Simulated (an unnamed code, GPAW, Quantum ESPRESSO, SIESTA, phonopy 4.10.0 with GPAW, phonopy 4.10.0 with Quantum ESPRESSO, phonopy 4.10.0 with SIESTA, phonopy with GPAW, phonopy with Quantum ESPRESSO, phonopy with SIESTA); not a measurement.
# WS2 (P-6m2): frozen phonons in the unit cell

Aim: the zone-centre modes of WS2 (P-6m2) from the forces on displaced atoms, in more than one program.

Method: DFT LDA, scalar-relativistic, plane waves, JTH PAW pseudopotentials (first level), in Quantum ESPRESSO 7.5.

### 1. The starting structure

The cell holds 3 atoms: 1 W and 2 S. Its edges and angles: a = 3.170 Å, b = 3.170 Å, c = 20.000 Å, α = 90.0°, β = 90.0°, γ = 120.0°. Vacuum lies along c.

### 2. A probe with smearing

A cheap run with smearing and empty bands tells whether the crystal has a gap, which sets the smearing width and the k meshes later on.

This step: DFT LDA, scalar-relativistic, plane waves, PAW; PAW set soft_1 (unnamed code).

The input, input.yaml:

```yaml
crystal:
  lattice:
    - [3.17, 0.0, 0.0]
    - [-1.585, 2.7453, 0.0]
    - [0.0, 0.0, 20.0]
  atoms:
    - { symbol: W, position: [0.333333, 0.666667, 0.5] }
    - { symbol: S, position: [0.666667, 0.333333, 0.5775] }
    - { symbol: S, position: [0.666667, 0.333333, 0.4225] }
kpoints:
  mp_grid: { grid: [6, 6, 1] }
hamiltonian:
  xc: lda
  pseudopotentials: { kind: paw, paw: { folder: soft_1 }, xc_functional: pbe }
scf:
  occupations: { method: gaussian, width: 0.1 }
output:
  forces: true
  stress: true
  eigenvalues: true
```

Started as:

```
$ dft run input.yaml --threads 2 --pin off --max-ram 5120MiB --backend cpu --events-out ev --progress --plain --runs-dir out
```

The runs that follow: the level's own cell, Quantum ESPRESSO LDA; displaced cells, Quantum ESPRESSO LDA (own cell); force constants by phonopy, Quantum ESPRESSO LDA (own cell); relaxing the cell, GPAW LDA; displaced cells, GPAW LDA (own cell); force constants by phonopy, GPAW LDA (own cell); side by side: Quantum ESPRESSO LDA JTH PAW 40 (own cell) and GPAW LDA 600 (own cell); relaxing the atoms, SIESTA LDA DZP; displaced cells, SIESTA LDA DZP; from forces to phonons, SIESTA LDA DZP; the two compared: Quantum ESPRESSO LDA JTH PAW 40 (own cell) and SIESTA LDA DZP; relaxing the atoms, SIESTA LDA TZP; forces on displaced atoms, SIESTA LDA TZP; from forces to phonons, SIESTA LDA TZP; side by side: Quantum ESPRESSO LDA JTH PAW 40 (own cell) and SIESTA LDA TZP; the ladder. Settings of the main run: X LDA, P JTH PAW, cutoff 40 Ry, smearing width 0.002 Ry, 9×9×1 k-mesh, own relaxed cell on, 1×1×1 supercell, displacement 0.03 Å, n displaced cells 3.

Before running: what should come out for the highest and lowest optical mode, Quantum ESPRESSO LDA JTH PAW 40 (own cell); and highest optical zone-centre mode (first level)?

With Quantum ESPRESSO LDA the optical modes of WS2 at the zone centre run from 300 to 443 cm⁻¹, so it is stable at Γ. In the first level's cell, SIESTA LDA DZP misses Quantum ESPRESSO LDA JTH PAW 40 by 0.64 %, and SIESTA LDA TZP, the farthest, misses it by 0.79 % of its highest frequency (root mean square). Each in its own relaxed cell, GPAW LDA 600 misses Quantum ESPRESSO LDA JTH PAW 40 by 0.18 % of its highest frequency (root mean square).

* highest and lowest optical mode, Quantum ESPRESSO LDA JTH PAW 40 (own cell): 443 and 300 cm⁻¹
* highest and lowest optical mode, GPAW LDA 600 (own cell): 442 and 299 cm⁻¹
* highest and lowest optical mode, SIESTA LDA DZP: 444 and 296 cm⁻¹
* highest and lowest optical mode, SIESTA LDA TZP: 444 and 303 cm⁻¹
* highest optical zone-centre mode (no LO-TO term) (first level): 443.2 cm⁻¹

Of the further levels GPAW LDA 600 (own cell) and SIESTA LDA DZP stand closest, 0.50 % apart by the same measure. Where modes are paired by rank, a crossing of modes can hide larger changes than these shares show. No row of the table has an imaginary mode at the zone centre; other wavevectors were not solved. These are harmonic frequencies at zero temperature: anharmonic shifts and linewidths and thermal expansion are left out. Spin-orbit coupling is left out, which can matter for the heavy elements here. The sheet is repeated along c with vacuum between and no cut of the Coulomb interaction. The unnamed code's run uses PAW files made for PBE under another functional. The sheet was typed on a prototype.

Measured cost of this study's runs, whether or not they are used above (LDA, WS2, 3 atoms), on shared hosts:

| program | run | k-mesh | cutoff | basis | supercell | hardware | wall time |
| --- | --- | --- | --- | --- | --- | --- | --- |
| unnamed code | SCF | 6×6×1 | 420 eV | – | – | 2 threads of Intel Xeon at 2.60GHz (Ice Lake) | 1.1 s |

[Host names and launcher messages were left out of these logs when they were recorded.]

[Logs are printed without paths, hosts, clocks, repeated set-up lines and the standing remarks that a program may print on its own settings, such as how far it seeks lower states.]

[Hosts, paths, dates, database ids (printed as entryN), source tags and the programs' standing remarks are cut or masked in the printed files.]
